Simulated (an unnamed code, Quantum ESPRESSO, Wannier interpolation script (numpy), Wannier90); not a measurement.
# 1T WSTe monolayer in the unnamed code and in Quantum ESPRESSO with Wannier90, part 3 of 3

Aim: run one cell of 1T WSTe monolayer through two programs and see how far the Hall conductivities agree.

unnamed code, and Quantum ESPRESSO with Wannier90; PBE, plane waves, spinors with spin–orbit coupling; Wannier interpolation.

So far. Step 7 (Berry-phase sums): On the meshes from coarse to fine the spin Hall component z:xy at 300 K reads 0.024, 0.044 and 0.044 (hbar/e) e²/h. The value is small. Step 8 (The state with spin–orbit coupling, Quantum ESPRESSO): The run, held to time reversal, converged; its Fermi energy lies at 2.75 eV on this program's zero.

## Step 12: Interpolation on dense meshes

Level of this step: Wannier interpolation of PBE plane-wave DFT on spinors with spin-orbit coupling, PseudoDojo norm-conserving fully relativistic potentials; rigid bands, intrinsic parts (Wannier interpolation script (numpy)).

The same sums are made on Wannier90's model.

A script takes Wannier90's subspace and gauge as they are, with no iterations of its own, and reads the exact spin matrices. Pairs of states closer than 0.02 eV are damped in the spin and orbital sums (the key broadening serves the optics alone). Meshes are rounded to multiples of the Wannier mesh, and the results are averaged over the point group, which imposes its zeros and equalities. The cell holds 16.2 Å along the normal, vacuum included. Logs give S/cm of that cell; tables and results give the sheet's conductance, and components with a current or field along the normal have no meaning.

The input, berry.in:

```
seed = w
model = wannier90
reduce_mesh = true
fermi_energy = 2.76532
temperature = 300
threads = 4
meshes = 55 55 1  120 120 1  180 180 1
outer_window = -12.18 23.26
frozen_window = -12.18 5.93
broadening = 0.1
plane = -0.5 -0.5 -0.0  1 0 0  0 1 0
plane_points = 61
```

Started as:

```bash
> python berry.py berry.in
```

The program printed:

```text
Wannier interpolation of Berry-phase quantities

 bands 94, functions 28, k-points 25 (5 5 1), neighbours 8
 states in the outer window: 80 to 92; frozen: 23 to 24
 subspace: Omega_I = 38.3141 A^2 [...]; least singular value of the projections 1.47e-01; [...]; share on the trial orbitals 0.9137
 total spread 54.4235 A^2
   n      centre (A)                     spread (A^2)
   1    0.0000    0.0000    7.3156     3.4566
   2    0.0000    0.0000    7.3156     3.4566
   3    0.0000    0.0000    8.2509     1.8403
   4    0.0000    0.0000    8.2509     1.8403
   5    0.0000   -0.0330    8.2031     1.7822
   6    0.0000   -0.0330    8.2031     1.7822
[...]
sums are averaged over 12 operations of the point group (6 with time reversal)
 model ready after 1 s

 anomalous Hall conductivity at the Fermi level (S/cm)
   mesh            T = 0: yz          zx          xy    |  T: yz          zx          xy       seconds   points summed
   55   55    1          0.0         0.0         0.0  |         0.0         0.0         0.0       1.3      3025
  120  120    1          0.0         0.0         0.0  |         0.0         0.0         0.0       0.7      1525
  180  180    1          0.0         0.0         0.0  |         0.0         0.0         0.0       1.3      3175
 mesh 55 55 1: spin Hall z:xy x:yz y:zx       5.4       0.2       0.7; orbital     425.4     132.3     464.6; Nernst   0.000   0.000   0.000
 mesh 120 120 1: spin Hall z:xy x:yz y:zx       5.4       0.2       0.7; orbital     425.7     132.3     464.3; Nernst   0.000   0.000   0.000
 mesh 180 180 1: spin Hall z:xy x:yz y:zx       5.3       0.2       0.7; orbital     425.4     132.3     464.5; Nernst   0.000   0.000   0.000
 largest part removed by the averaging on the shifted mesh 55 55 1 (noise of model and mesh): ahc 0, shc 0, ohc 0

 at the Fermi level, T = 300 K: states below 17.999, density of states 0.107 /eV a cell
[...]
plasma energies xx yy zz (eV):    0.242    0.242    0.000
[...]
spin Hall conductivity ((hbar/e) S/cm); rows current, columns field
   x        18.5        0.0        0.0
             0.0      -18.5        0.2
             0.0       -0.7        0.0
   y         0.0      -18.5       -0.2
           -18.5        0.0        0.0
             0.7        0.0        0.0
   z         0.0        5.3        0.0
            -5.3        0.0        0.0
             0.0        0.0        0.0
 orbital (atom-centred) Hall conductivity ((hbar/e) S/cm); rows current, columns field
   x       -31.9        0.0        0.0
             0.0       31.9      132.3
             0.0     -464.5        0.0
   y         0.0       31.9     -132.3
            31.9        0.0        0.0
           464.5        0.0        0.0
   z         0.0      425.4        0.0
          -425.4        0.0        0.0
             0.0        0.0        0.0
 Berry curvature dipole D_ab:   0.0000   0.0006   0.0000  -0.0006   0.0000   0.0000   0.0000   0.0000   0.0000

[...]
curvature map on 61 x 61 points: largest |Omega| x y z (A^2)        7.6        8.1      149.2

 done after 6 s
```

Wall time 6.7 s (4 threads of Arm Neoverse V1, shared host); peak memory 0.19 GiB; 16 s of CPU time.

The model follows the run's bands within 1.67 eV of the Fermi energy to 47 meV r.m.s. and 239 meV at worst, inside the 50 and 400 meV that were set as limits.

On the meshes from coarse to fine the spin Hall component z:xy at 300 K reads 0.023, 0.023 and 0.022 (hbar/e) e²/h. The value is small.

## Step 13: The two chains compared

Potentials: norm-conserving in the unnamed code, norm-conserving in Quantum ESPRESSO (PseudoDojo in both, but not the same files for Te). Cutoffs 870 and 925.2 eV, self-consistent meshes 7×7×1 and 7×7×1, smearing 0.05 and 0.05 eV.

```
                                              quantity  unnamed  Quantum ESPRESSO
                spin Hall conductivity ((hbar/e) e²/h)    0.044             0.022
miss along the path near the Fermi energy, r.m.s. (eV)  0.03073            0.0472
```

The runs together. Spin Hall conductivity against shift of the Fermi energy, zero at the neutral filling; values in (hbar/e) e²/h:

```
shift of the Fermi energy (eV)  unnamed  Quantum ESPRESSO
                         -1.50   -1.57             -1.76
                         -1.35   -1.97             -2.20
                         -1.20   -2.49             -2.69
                         -1.05   -1.46             -1.61
                         -0.95   -1.51             -1.59
                         -0.80   -1.37             -1.43
                         -0.65   -0.78            -0.889
                         -0.50  -0.485            -0.462
                         -0.35   -0.38            -0.496
                         -0.20  -0.023            -0.392
                         -0.05   0.081             0.091
                          0.00   0.044             0.022
                          0.05   0.015            -0.018
                          0.20  -0.234            -0.203
                          0.35   -0.17            -0.213
                          0.50  -0.165            -0.028
                          0.65   0.715             0.701
                          0.80    1.59              1.64
                          0.95   0.915              1.23
                          1.05    1.09              1.21
                          1.20    1.04              1.12
                          1.35   0.187             0.519
                          1.50   0.286             0.297
```

## Step 14: Outcome

```
spin Hall conductivity, unnamed           : 0.044 (hbar/e) e²/h
spin Hall conductivity, Quantum ESPRESSO  : 0.022 (hbar/e) e²/h
direct gap between filled and empty bands : open
Z₂ index of the sheet                     : 0
```

At the Fermi energy the spin Hall values are small in both programs, 0.044 and 0.022. The Z₂ index is 0: no edge states are protected by time reversal. The zeros of the two scans lie at different places in the gap, so features outside it appear shifted against each other. Both models are summed by one script on like meshes, so this tests the states and the Wannier functions, not the sum. The spin operators differ too: projected for the unnamed code, exact for Quantum ESPRESSO. The orbital Hall values in the logs, 1.80 and 1.78, use the same shells but different trial orbitals. Only the intrinsic part is computed; wherever there are carriers, scattering adds side-jump and skew parts of either sign.

[Logs and program files are shortened in this print: banners, set-up blocks, solver, clock and traceback lines can be left out without a mark of their own.]

[Logs are printed without paths, hosts, clocks, repeated set-up lines and the standing remarks that a program may print on its own settings, such as how far it seeks lower states.]

[Hosts, paths, dates, database ids (printed as entryN), source tags and the programs' standing remarks are cut or masked in the printed files.]

[Where a cell is said to come from a database of computed structures, the database is the Materials Project.]

[Lattice constants of own cells that a recipe calls measured were typed without a cited source.]

[This study's Quantum ESPRESSO runs used version 7.5.]
